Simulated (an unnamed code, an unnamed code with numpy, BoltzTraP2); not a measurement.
# NaAgH2 (invented, CuAu-ordered zincblende type): Seebeck coefficient, 300 K against p-type doping, fitted and tested on a withheld row

System: NaAgH2 (invented, CuAu-ordered zincblende type), 1 Na, 1 Ag and 2 H in the cell, space group P-4m2. Cell as run: a = 3.308, b = 3.308, c = 4.749 Å, angles 90.0, 90.0, 90.0°, 4 atoms. From the study “Band extrema and thermoelectric coefficients of NaAgH2 (invented, CuAu-ordered zincblende type)”.

Method: DFT PBEsol, scalar-relativistic, plane waves, PAW (unnamed code). Settings shared by all rows: cutoff 420 eV. Semilocal functionals usually give gaps that are too small, and light masses that are too light along with them. Spin–orbit coupling is left out, which can shift and split bands of the heavier elements. The structure was built on a prototype and is not known to exist; its stability against other structures was not tested.

Boltzmann transport in rigid bands with a constant relaxation time, without phonon drag. Mean of the diagonal.

Computed values, one withheld:

```tsv
p-type doping (cm⁻³)	Seebeck coefficient, 300 K (μV/K)
1.000e17	768.4
1.000e18	?
3.000e18	475.7
1.000e19	373.0
3.000e19	281.1
1.000e20	186.5
3.000e20	113.9
1.000e21	59.9
```

**Question.** Choose a law, fit it, and give the withheld Seebeck coefficient, 300 K (p-type doping = 1.000e18 cm⁻³).

**Law.** For a non-degenerate semiconductor the Seebeck coefficient moves by (k/e) ln 10 = 198 μV/K for each decade of carriers, a straight line in log10 n. Only rows with |S| over 200 μV/K (a picked bound, near the onset of degeneracy) and past any maximum of |S| are used. In symbols, S = c0 + c1 log10 n, with Seebeck coefficient, 300 K in μV/K.

**Fit.** Least squares on 4 rows: the means are 18.4885 for log10 n and 474.55 for the value; the sums about the means are Sxx = 3.45453 and Sxy = -680.577. So c1 = Sxy/Sxx = -197.01 and c0 = 474.55 − c1 × 18.4885 = 4116.97.

```tsv
p-type doping (cm⁻³)	log10 n	computed	fit	computed − fit
1.000e17	17	768.4	767.80	0.60
3.000e18	18.477	475.7	476.82	-1.12
1.000e19	19	373.0	373.78	-0.78
3.000e19	19.477	281.1	279.81	1.29
```

The slope is -197 μV/K a decade, 99 % of the non-degenerate 198.

**Prediction.** At p-type doping = 1.000e18 cm⁻³, log10 n = 18, so the law predicts 570.79 μV/K. The computed value is 570.1 μV/K, 0.69 below the prediction (0.1 % of it). The row lies between fitted rows, so this is an interpolation. The miss is smaller than the rms residual of the fit, 0.99.

Wall times in the study that this comes from, which may hold more runs than are used here (unnamed code, PBEsol, NaAgH2, 4 atoms, cutoff 420 eV), all on 2 threads of Arm Neoverse V2, shared host:

| run | k-mesh | dense mesh | runs | wall time |
| --- | --- | --- | --- | --- |
| SCF | 6×6×4 | – | 1 | 1.1 s |
| cell relaxation | 6×6×4 | – | 1 | 6.3 s |
| cell relaxation | 8×8×6 | – | 2 | 11 to 12 s each |
| SCF | 8×8×6 | – | 1 | 7.6 s |
| SCF, dense-mesh levels and bands, from a saved state | 8×8×6 | 18×18×12 | 1 | 18 s |
| SCF and states at listed k-points, from a saved state | 8×8×6 | – | 3 | 3.2 to 6.4 s each |

[Launcher and loader lines and one remark on files are left out of these logs.]

[Logs are printed without paths, hosts, clocks, repeated set-up lines and the standing remarks that a program may print on its own settings, such as how far it seeks lower states.]

[Hosts, paths, dates, database ids (printed as entryN), source tags and the programs' standing remarks are cut or masked in the printed files.]
